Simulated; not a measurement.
Records of electronic-structure calculations.

```json
{"subject": "Simulated STM of F-AlN-H chair, 3 layers, AA", "lattice_ang": [[3.1063, -0.0, -0.0], [-1.5532, 2.6902, -0.0], [0.0, 0.0, 29.7635]], "atoms": [["H", 0.6667, 0.3333, 0.2856], ["N", 0.6667, 0.3333, 0.3205], ["Al", 0.3333, 0.6667, 0.34], ["F", 0.3333, 0.6667, 0.3956], ["H", 0.6667, 0.3333, 0.4451], ["N", 0.6667, 0.3333, 0.4798], ["Al", 0.3333, 0.6667, 0.4991], ["F", 0.3333, 0.6667, 0.5547], ["H", 0.6667, 0.3333, 0.604], ["N", 0.6667, 0.3333, 0.6388], ["Al", 0.3333, 0.6667, 0.6597], ["F", 0.3333, 0.6667, 0.7144]], "method": "plane-wave DFT, LDA, built-in PAW; Tersoff-Hamann images (and 1 further level or step)", "program": "unnamed code", "settings_of_one_run": "cutoff 600 eV, 24×24×1 k-mesh, Fermi-Dirac occupations, smearing width 0.05 eV, surface F-AlN-H chair, 3 layers, AA, biases (-0.8, -2, -3, 0.8, 2, 3) V, heights (3, 4.5) Å", "cost": "4 runs, 18 min in all on 2 threads of Arm Neoverse V2, shared host (the runs of this entry)", "notes": "The program’s warnings: xc potential rough in thin density.", "results": {"work_function": "11.6 eV", "filled_states_sample_bias_minus_0p8_v_setpoint_the_mean_density_at_3_a": "corrugation 0.25 Å, highest 0.8 Å off the nearest upper atom (N)", "filled_states_sample_bias_minus_0p8_v_setpoint_the_mean_density_at_4p5_a": "corrugation 0.085 Å, highest over N", "filled_states_sample_bias_minus_2_v_setpoint_the_mean_density_at_3_a": "corrugation 0.22 Å, highest over F", "filled_states_sample_bias_minus_2_v_setpoint_the_mean_density_at_4p5_a": "corrugation 0.085 Å, highest over F", "filled_states_sample_bias_minus_3_v_setpoint_the_mean_density_at_3_a": "corrugation 0.22 Å, highest over F", "filled_states_sample_bias_minus_3_v_setpoint_the_mean_density_at_4p5_a": "corrugation 0.085 Å, highest over F", "empty_states_sample_bias_plus_0p8_v_setpoint_the_mean_density_at_3_a": "corrugation 0.45 Å, highest 0.8 Å off the nearest upper atom (F)"}}
```

[Logs are printed without paths, hosts, clocks, repeated set-up lines and the standing remarks that a program may print on its own settings, such as how far it seeks lower states.]

[Hosts, paths, dates, database ids (printed as entryN), source tags and the programs' standing remarks are cut or masked in the printed files.]
